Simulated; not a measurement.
# Random start for liquid SrI2 (135 atoms), the frame at 471 fs of a trajectory, stage 'melting at 1350 K' (instantaneous temperature 1324 K)

The starting structure: 135 atoms (45 Sr, 90 I) packed at random in a cube at 4.01 g/cm³ and pushed apart as soft spheres, cations and anions kept from their own kind; a start for melting by ab initio MD, not an equilibrated structure. The density is the measured one of the melt at 900 K (4.0065 g/cm³).

This is the frame at 471 fs of a trajectory, stage 'melting at 1350 K' (instantaneous temperature 1324 K). Method: Kohn-Sham DFT, PBE+D3(BJ), PAW (set soft_2, large core), plane waves; cutoff 420 eV, Γ point, fermi-dirac smearing of 0.116 eV; density 4.01 g/cm³.

Cell vectors (Å):

```
18.535 0.000 0.000
0.000 18.535 0.000
0.000 0.000 18.535
```

Positions (Å):

```
1 Sr 8.439 2.881 10.834
2 Sr 18.470 6.009 10.188
3 Sr 10.119 16.503 0.078
4 Sr 5.007 6.555 11.579
5 Sr 11.322 1.979 14.113
6 Sr 6.511 11.051 13.720
7 Sr 15.738 12.088 14.335
8 Sr 18.320 9.509 1.886
9 Sr 12.689 16.363 12.968
10 Sr 7.325 4.491 6.620
11 Sr 7.994 6.486 16.144
12 Sr 17.645 9.606 6.242
13 Sr 7.287 1.407 16.040
14 Sr 9.046 16.717 9.360
15 Sr 13.525 9.495 9.246
16 Sr 16.895 0.076 7.490
17 Sr 11.882 16.771 3.766
18 Sr 13.038 12.650 2.857
19 Sr 17.308 16.405 14.394
20 Sr 14.114 4.919 7.588
21 Sr 4.118 1.796 8.744
22 Sr 6.505 13.213 9.928
23 Sr 1.444 16.161 9.129
24 Sr 1.362 13.523 0.727
25 Sr 16.400 2.599 13.378
26 Sr 2.954 9.858 7.858
27 Sr 4.131 8.658 17.515
28 Sr 2.722 3.417 18.069
29 Sr 3.984 6.084 3.761
30 Sr 6.227 1.934 2.179
31 Sr 0.270 8.253 14.901
32 Sr 3.071 12.490 4.252
33 Sr 16.097 18.348 2.054
34 Sr 13.020 1.432 17.909
35 Sr 3.230 14.333 13.618
36 Sr 2.526 18.034 1.509
37 Sr 10.777 8.258 17.992
38 Sr 7.198 11.544 1.108
39 Sr 13.971 8.064 3.047
40 Sr 11.397 2.433 5.221
41 Sr 13.033 13.747 7.313
42 Sr 14.035 6.680 15.257
43 Sr 2.959 1.224 13.998
44 Sr 8.702 8.230 6.329
45 Sr 11.213 11.515 13.838
46 I 11.774 13.567 15.830
47 I 15.114 2.790 1.264
48 I 13.642 8.504 11.966
49 I 8.045 17.084 16.157
50 I 0.343 2.621 15.258
51 I 10.484 14.041 5.109
52 I 2.048 7.735 11.886
53 I 5.824 13.245 3.360
54 I 13.972 1.868 7.348
55 I 3.527 17.429 7.241
56 I 3.238 11.070 1.410
57 I 11.845 7.272 7.932
58 I 5.337 4.746 1.115
59 I 14.076 3.497 15.435
60 I 11.307 1.613 2.257
61 I 10.471 10.551 1.991
62 I 15.469 11.893 8.257
63 I 11.072 14.632 10.011
64 I 5.921 1.175 11.451
65 I 1.488 14.573 16.004
66 I 18.267 10.738 12.450
67 I 16.393 7.808 8.550
68 I 15.339 4.067 10.620
69 I 5.474 7.682 7.880
70 I 14.872 10.203 0.937
71 I 0.875 11.954 7.378
72 I 5.940 4.401 9.811
73 I 14.221 16.208 8.598
74 I 8.188 13.949 12.777
75 I 13.579 0.537 11.772
76 I 10.225 10.558 10.808
77 I 11.172 17.784 7.008
78 I 4.640 3.507 15.333
79 I 13.623 10.401 5.327
80 I 18.074 12.328 3.496
81 I 18.330 16.218 6.189
82 I 16.640 6.885 17.194
83 I 5.218 17.083 14.650
84 I 13.030 6.066 0.232
85 I 8.824 4.106 3.724
86 I 12.857 15.445 0.403
87 I 4.316 15.778 10.743
88 I 5.276 17.860 3.501
89 I 8.991 16.741 2.683
90 I 12.043 17.495 15.988
91 I 1.025 1.205 8.840
92 I 17.814 18.257 11.764
93 I 2.021 6.455 1.175
94 I 8.798 13.975 0.185
95 I 15.952 14.257 16.700
96 I 2.730 9.006 4.600
97 I 7.107 15.402 7.628
98 I 5.134 12.396 15.896
99 I 6.869 8.847 11.157
100 I 10.003 4.359 7.846
101 I 0.340 1.591 1.054
102 I 12.654 5.423 4.834
103 I 11.006 7.222 14.900
104 I 2.413 6.517 15.790
105 I 5.457 11.845 6.805
106 I 13.753 9.923 15.397
107 I 3.794 14.781 0.075
108 I 17.051 7.322 4.001
109 I 7.832 7.496 0.632
110 I 17.557 5.639 13.224
111 I 4.090 4.297 7.264
112 I 4.858 1.071 18.018
113 I 7.648 1.495 7.388
114 I 14.841 14.232 4.538
115 I 6.423 8.530 3.807
116 I 1.632 10.523 16.612
117 I 3.558 2.893 3.558
118 I 3.962 11.431 11.491
119 I 9.883 3.204 17.062
120 I 17.353 2.004 5.100
121 I 2.007 18.134 16.245
122 I 9.330 18.444 12.772
123 I 13.986 13.511 12.015
124 I 2.511 15.374 4.056
125 I 14.664 17.631 4.669
126 I 15.984 0.164 16.049
127 I 0.318 14.335 11.623
128 I 1.382 7.142 7.517
129 I 9.296 10.705 5.287
130 I 7.495 4.573 13.429
131 I 8.488 10.251 16.573
132 I 5.436 8.181 14.823
133 I 2.696 3.124 11.320
134 I 11.459 3.766 11.154
135 I 0.098 16.485 0.774
```

**Question.** What force acts on each atom?

Columns: atom, fx, fy, fz (forces in eV/Å).

```
1 0.336 -0.202 -0.437
2 0.099 -0.571 0.245
3 -0.316 1.022 -1.770
4 -0.568 -0.054 0.677
5 0.406 0.102 -0.824
6 0.652 -0.344 -1.126
7 0.564 0.175 -0.401
8 0.294 -0.245 -0.254
9 -0.515 -0.466 -0.256
10 -1.199 -0.271 -0.053
11 -0.317 -0.252 -0.663
12 -0.150 0.297 0.003
13 -0.560 0.216 -0.781
14 0.165 1.318 0.089
15 -0.159 0.708 -0.537
16 -0.504 0.003 -0.067
17 -0.301 -0.451 0.485
18 -0.854 -0.523 -0.467
19 0.971 -0.353 0.204
20 0.222 0.214 0.675
21 0.345 -1.627 0.318
22 -0.417 0.013 -0.301
23 -0.098 0.267 -0.159
24 -1.239 0.136 -0.082
25 0.172 -0.735 -0.463
26 1.470 -0.268 0.370
27 -0.829 0.086 0.727
28 -0.662 0.299 -0.156
29 0.030 0.067 0.294
30 0.499 -0.260 0.764
31 -1.082 0.534 -0.825
32 -0.068 -0.592 1.057
33 0.960 0.392 0.064
34 0.271 0.278 0.105
35 0.606 0.126 -0.802
36 1.465 -0.617 0.502
37 0.285 0.746 0.612
38 0.046 0.023 0.417
39 -0.288 -0.329 0.164
40 -0.176 -0.161 0.952
41 -0.308 0.125 -0.358
42 0.833 0.229 -0.079
43 0.433 -0.150 -1.105
44 -0.620 -1.153 0.681
45 -0.187 -0.580 -1.104
46 0.128 0.594 0.118
47 -0.096 -0.325 -0.127
48 0.267 -0.648 1.002
49 1.359 -0.324 1.111
50 0.121 0.668 0.176
51 0.918 0.244 -0.249
52 0.202 0.047 -0.243
53 1.078 0.112 -0.483
54 -0.361 0.180 -0.002
55 0.595 0.216 -0.127
56 0.158 -0.849 -0.313
57 0.019 0.677 0.150
58 0.601 0.598 -0.983
59 -0.485 -0.107 0.090
60 0.196 -0.659 -0.714
61 0.459 -0.394 -0.833
62 0.205 -0.122 0.266
63 0.066 -0.382 0.232
64 -0.103 -0.866 0.284
65 -1.316 -0.264 -0.233
66 -0.706 -0.323 0.871
67 -0.837 -0.150 0.010
68 0.344 0.212 -0.491
69 0.496 0.146 -0.447
70 0.291 0.228 0.129
71 -0.236 0.607 -0.085
72 1.543 0.042 0.320
73 0.926 0.497 0.241
74 -0.330 -0.522 -0.023
75 0.059 0.049 0.555
76 0.436 0.217 0.033
77 -0.417 0.312 -0.505
78 0.143 0.253 0.164
79 0.013 -0.493 -0.423
80 0.223 -0.630 -0.291
81 -0.307 -0.192 0.666
82 0.223 0.337 -0.223
83 -1.249 0.113 -0.969
84 -0.302 0.431 0.046
85 -0.468 0.058 0.120
86 1.221 -0.216 1.329
87 0.096 -0.430 0.259
88 0.017 0.144 -0.276
89 -0.836 0.627 1.300
90 0.044 0.834 -0.349
91 -0.761 -0.152 -0.293
92 -0.235 0.144 0.551
93 -0.348 0.603 0.067
94 -0.578 -1.403 -0.231
95 0.101 -0.070 -0.541
96 -0.700 0.376 -0.009
97 -0.350 -0.471 -0.252
98 -0.527 0.367 0.736
99 0.586 0.517 0.296
100 0.520 -0.161 0.006
101 -0.032 0.906 -0.103
102 0.242 0.070 -0.778
103 -0.918 -0.141 0.027
104 0.563 -1.024 0.666
105 -0.532 -0.243 0.686
106 -0.136 0.108 0.657
107 1.699 1.123 0.279
108 -0.088 0.129 -0.212
109 0.249 -0.126 -0.428
110 -0.277 0.443 0.374
111 -1.093 0.930 -2.588
112 0.240 -0.696 0.585
113 -0.387 -0.561 0.240
114 0.317 -0.220 0.368
115 -0.068 -0.467 0.201
116 -0.372 0.021 0.188
117 -0.532 -0.247 0.303
118 0.210 0.506 0.152
119 0.061 -0.090 -0.231
120 0.101 0.167 -0.385
121 -0.641 -0.509 0.940
122 0.221 0.043 -0.306
123 0.261 -0.160 0.499
124 -0.271 0.234 -0.670
125 0.059 0.926 0.026
126 -0.381 0.034 0.211
127 0.060 0.323 0.365
128 -0.245 -0.181 0.044
129 0.277 1.123 0.204
130 0.554 0.292 0.384
131 0.337 0.015 -0.489
132 0.690 -0.302 -0.480
133 -0.446 0.949 0.577
134 -0.067 -0.093 0.944
135 -1.467 -0.748 0.001
```

Only the Γ point is sampled, in a cell whose shortest periodic width is 19 Å.

The r.m.s. force component is 0.559 eV/Å; the longest force, 2.96 eV/Å, acts on I111. The energy lies 154.0 meV/atom below that of the first step of this run.

Measured cost: 4 min on 1 × NVIDIA GB200 with 32 threads of Arm Neoverse V2, shared host (dynamics of 210 steps, PBE+D3(BJ), SrI2, 135 atoms, k-mesh 1×1×1, cutoff 420 eV).

[Logs are printed without paths, hosts, clocks, repeated set-up lines and the standing remarks that a program may print on its own settings, such as how far it seeks lower states.]

[Hosts, paths, dates, database ids (printed as entryN), source tags and the programs' standing remarks are cut or masked in the printed files.]
